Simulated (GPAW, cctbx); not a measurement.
# Bonding in CsI as X-rays see it

Question: by how much does bonding change the X-ray structure factors of CsI, how firmly does DFT give the change, and what does a routine refinement make of it?

The structure was built from the rock-salt structure type, with a starting volume within about 10 % of a database entry's, and then relaxed; it need not be the stable form. All numbers below are calculated.

## Step 1: Relax the structure

The density hangs on the geometry, so cell and atoms are relaxed first, with the symmetry held. The cutoff is set higher than for the density because stress converges slowly with plane waves.

Settings: GPAW 26.7.0, PBE, 570 eV, 3×3×3 k-points, Fermi–Dirac width 0.05 eV, BFGS to 0.03 eV/Å.

```text
cell
1.0
     0.000000000    3.765067467    3.765067467
     3.765067467    0.000000000    3.765067467
     3.765067467    3.765067467    0.000000000
Cs I
1 1
Direct
0.000000000 0.000000000 0.000000000
0.500000000 0.500000000 0.500000000
```

```console
$ OMP_NUM_THREADS=1 mpirun -n 4 gpaw python run.py > gpaw.log
```

```text
BFGS:    0       -5.411773        0.500937
BFGS:    1       -5.422023        0.451957
BFGS:    2       -5.471550        0.066412
BFGS:    3       -5.472898        0.011047
cell  5.5546 5.5546 5.5546  60.00 60.00 60.00
volume 121.182 A^3, largest force 0.000 eV/A, largest stress 0.03 GPa
```

The cell moved far, while the k-mesh and basis were chosen for the start, so the final shape may be somewhat biased.

After 3 steps the volume has changed by +13.5 % and the energy by -0.061 eV; the largest stress left is 0.03 GPa. It took 12 s on 4 cores of Arm Neoverse V1 (shared host), peak memory 0.87 GiB.

Relaxed structure: Fm-3m (no. 225), a = 7.8554 Å, b = 7.8554 Å, c = 7.8554 Å, α = 90.00°, β = 90.00°, γ = 90.00°.

```csv
atom,mult.,x,y,z
Cs1,4,0,0,0
I1,4,1/2,0,0
```

## Step 2: The all-electron density

X-rays see the whole electron density, so the PAW density is rebuilt with its core regions. Subtracting spherical free atoms from the same code cancels the cores and leaves the deformation density Δρ, the part due to bonding.

Settings: PBE, 450 eV, 4×4×4 k-points, Fermi–Dirac width 0.05 eV; primitive cell of 2 atoms.

```console
$ OMP_NUM_THREADS=1 mpirun -n 4 gpaw python run.py > gpaw.log
```

```text
|iter:   1|       0s |   -5.692490 | -1.06 |       |
|iter:   2|       1s |   -5.654237 | -2.86 | -1.24 |
|iter:   3|       1s |   -5.472127 | -1.82 | -1.27 |
...
|iter:   6|       1s |   -5.473815c| -5.22 | -2.82 |
|iter:   7|       2s |   -5.473824c| -6.39 | -3.43 |
|iter:   8|       2s |   -5.473824c| -7.61c| -4.28c|
```

```text
grid (56, 56, 56)  electrons 108.000  moved by bonding 0.387 e
deformation density beyond 0.5 A of the nuclei: max 0.023, min -0.012 e/A^3
atom        x       y       z   Voronoi charge  moment
Cs1    0.0000  0.0000  0.0000      0.264       0.00
I 2    0.5000  0.5000  0.5000     -0.264       0.00
mean inner potential of superposed free atoms 10.464 V
total magnetic moment 0.000 muB
```

Deformation density in a plane through the shortest contact of the Cs atom at the origin, in 0.01 e/Å³ (clipped at ±99); x from -1.6 to 5.5 Å, y from 2.4 down to -2.4 Å:

```text
  0   0   1   2   2   1   0   0  -1  -1   0   0   0   0  -1  -1
 -1   0   0   1   1   0   0  -1  -1   0   0   0   0   0   0  -1
 -1  -1   0   0   0   0  -1  -1   0   0   1   1   2   1   0   0
 -1  -1   0   0   0   0  -1  -1   0   1   2   2   2   2   1   0
  0   0   0   0   0   0   0   0   0   2   2   1   1   2   2   1
  0   0   0   .   0   0   0   0   1   2   1  -1   .   0   2   1
  0   0  -1   .   .   0   0   0   1   2   0   .   .  -1   2   2
  0   0   0   .  -1   0   0   0   1   2   1  -1   .   0   2   1
  0   0   0   0   0   0   0   0   0   2   2   1   1   2   2   1
 -1  -1   0   0   0   0  -1  -1   0   1   2   2   2   2   1   0
 -1  -1   0   0   0   0  -1  -1   0   0   1   1   2   1   0   0
 -1   0   0   1   1   0   0  -1  -1   0   0   0   0   0   0  -1
  0   0   1   2   2   1   0   0  -1  -1   0   0   0   0  -1  -1
```

Atoms in or within 0.15 Å of the plane: Cs (0.0, 0.0), I (3.9, 0.0) Å. Dots mark points within about 0.45 Å of a nucleus; large values next to them are atomic features.

I gains most (-0.26 e) and Cs loses most (+0.26 e), as electronegativity suggests. Such charges fall far short of formal ones, since overlapping free atoms already put density on their neighbours. Along the shortest contact from the Cs atom at the map's origin, Cs–I at 3.93 Å, Δρ is +0.01 e/Å³ at the midpoint and highest, +0.02, 2.70 Å from Cs (points within 0.5 Å of a nucleus left out): little piles up between the atoms, as in an ionic contact (the run has a band gap). Point values carry grid noise of about 0.01 e/Å³. The run needed 8 iterations, 5.5 s.

## Step 3: Structure factors

The Fourier components of Δρ, added to those of the free atoms, give the static X-ray structure factors; the Mott–Bethe relation turns them into the Fourier components V of the potential that fast electrons feel.

```text
static structure factors of the conventional cell: F in electrons, V (Mott-Bethe) in volts
   h  k  l      d  |F| table  |F| free   |F| DFT   change   |V| free  |V| DFT  change %
   1  1  1  4.5353     5.925     6.010     5.232   -0.778     0.387    0.538     39.1
   0  2  0  3.9277   384.455   384.635   385.523    0.889     6.909    6.780     -1.9
   0  2  2  2.7773   355.559   355.732   355.669   -0.063     5.563    5.567      0.1
   1  3  1  2.3685     6.070     6.059     6.354    0.295     0.103    0.087    -15.2
   2  2  2  2.2677   334.402   334.640   334.312   -0.328     4.734    4.750      0.3
   0  4  0  1.9639   317.990   318.226   318.065   -0.161     4.149    4.155      0.1
   1  3  3  1.8022     5.130     5.208     5.332    0.125     0.086    0.082     -4.5
   0  4  2  1.7565   304.691   304.861   304.690   -0.171     3.709    3.714      0.1
   2  4  2  1.6035   293.516   293.594   293.457   -0.137     3.365    3.368      0.1
   3  3  3  1.5118     4.689     4.768     4.789    0.021     0.070    0.069     -0.7
   1  5  1  1.5118     4.689     4.768     4.750   -0.017     0.070    0.070      0.5
   0  4  4  1.3887   275.277   275.196   275.162   -0.034     2.859    2.860      0.0
   1  5  3  1.3278     4.634     4.670     4.638   -0.032     0.056    0.056      1.0
   2  4  4  1.3092   267.551   267.430   267.420   -0.010     2.667    2.668      0.0
```

The largest X-ray change is +0.89 e on 020, 0.2 % of |F|. For electrons V goes as (Z − F)/g², so a change of F counts against Z − F, which is small at low angle and wherever the atoms' terms cancel: |V| of 111 moves by +39.1 % (0.39 to 0.54 V) against -12.9 % in |F|. The last three rows change by 0.03 e or less, against 0.89 e at the top: the effect is concentrated at low angle. The tabulated Hartree–Fock atoms differ from the free DFT atoms by up to 0.24 e, so the choice of reference atom matters too.

## Step 4: Which functional?

The same geometry is run with other functionals, to see whether the bonding signal is larger than the spread between approximations. Free atoms are LDA for LDA and PBE otherwise, meta-GGAs and hybrids keep PBE cores; hybrids take a coarser mesh, so PBE is repeated on it.

| run | ΔF 020 (e) | ΔF 111 (e) | ΔF 222 (e) | q(I) (e) | moved (e) | time |
| --- | --- | --- | --- | --- | --- | --- |
| PBE | +0.889 | -0.778 | -0.328 | -0.264 | 0.387 | 5.5 s |
| LDA | +0.771 | -0.723 | -0.326 | -0.247 | 0.352 | 4.9 s |
| revPBE | +0.989 | -0.816 | -0.335 | -0.280 | 0.435 | 5.8 s |
| r2SCAN | +0.843 | -0.832 | -0.398 | -0.282 | 0.421 | 9.3 s |
| HSE06 3×3×3 | +0.875 | -0.827 | -0.425 | -0.281 | 0.428 | 2.9 min |
| PBE 3×3×3 | +0.891 | -0.780 | -0.328 | -0.265 | 0.388 | 5.5 s |
| PBE 300 eV | +0.888 | -0.778 | -0.330 | -0.264 | 0.384 | 5.6 s |
| PBE 650 eV | +0.889 | -0.778 | -0.330 | -0.264 | 0.388 | 8.2 s |
| PBE 2×2×2 | +0.928 | -0.813 | -0.335 | -0.273 | 0.401 | 5.6 s |
| PBE 150 eV (unsound) | +0.883 | -0.778 | -0.323 | -0.263 | 0.402 | 4.1 s |

At the base's settings ΔF(020) spans +0.771 to +0.989 e, a spread of 25 % of the PBE value; over the three listed reflections the spread is at most 25 %, so sign and size hold across the functionals. Like for like on the coarse mesh, ΔF(020) goes from +0.891 e (PBE) to +0.875 e (HSE06), at 32 times the time; the mesh alone moves PBE by +0.002 e. The run marked unsound (cutoff far too low) misses ΔF(020) by 0.006 e. The hybrid runs use crystal symmetry and a single coarse mesh, with no separate check of either. Times are from shared hosts.

## Step 5: What a spherical-atom refinement makes of it

Routine crystallography fits spherical atoms. To see the bias, intensities are simulated from tabulated atoms plus the DFT change ΔF, so that bonding alone can misfit (7822 reflections of the full sphere, merged to the counts below, to 0.4 Å, 1.5 % proportional noise plus counting noise, assumed isotropic U as listed, Δρ smeared by the mean U) and refined with cctbx over different ranges.

```csv
range,data,R1,GooF,U Cs1 (true 0.0071),U I1 (true 0.0072),largest shift (Å),"Δρ max, min (e/Å³)"
all data,242,0.0027,0.97,0.0071,0.0072,0.0000,"0.16, -0.18"
"low resolution, d > 0.84",38,0.0017,0.93,0.0070,0.0071,0.0000,"0.04, -0.13"
"high order, d < 0.75",190,0.0035,1.00,0.0071,0.0072,0.0000,"0.16, -0.16"
"occupancies free, d > 0.7",58,0.0016,0.86,0.0071,0.0072,0.0000,"0.05, -0.08"
```

With all data GooF is 0.97, so at this noise the bonding hardly shows; the top residual peak, near noise level, lies 1.38 Å from Cs and 2.54 Å from I. No U is off by more than 3 s.u. at low resolution. Symmetry fixes every coordinate, so the shifts are zero by construction. With Cs1 held at 1 and the scale free, the other occupancies refine to I1 1.000(0.001), within three s.u. of full.

## Step 6: Answer

Bonding moves 0.39 e in the primitive cell of CsI and changes the structure factors of the conventional cell in the table above by at most 0.89 e (020, 0.2 %). The shortest bond, Cs–I, has Δρ = +0.01 e/Å³ at its midpoint, which with the charge transfer marks a mainly ionic contact. At the base's settings ΔF(020) spans +0.771 to +0.989 e, a spread of 25 % of the PBE value; over the three listed reflections the spread is at most 25 %, so sign and size hold across the functionals. With all data GooF is 0.97, so at this noise the bonding hardly shows. Limits: static density, frozen cores, no spin–orbit coupling.

[Outputs are excerpts: Python notices, other lines and further rows are left out; steps that failed or that the build refused (PBEsol, TPSS) are not shown.]

[Logs are printed without paths, hosts, clocks, repeated set-up lines and the standing remarks that a program may print on its own settings, such as how far it seeks lower states.]
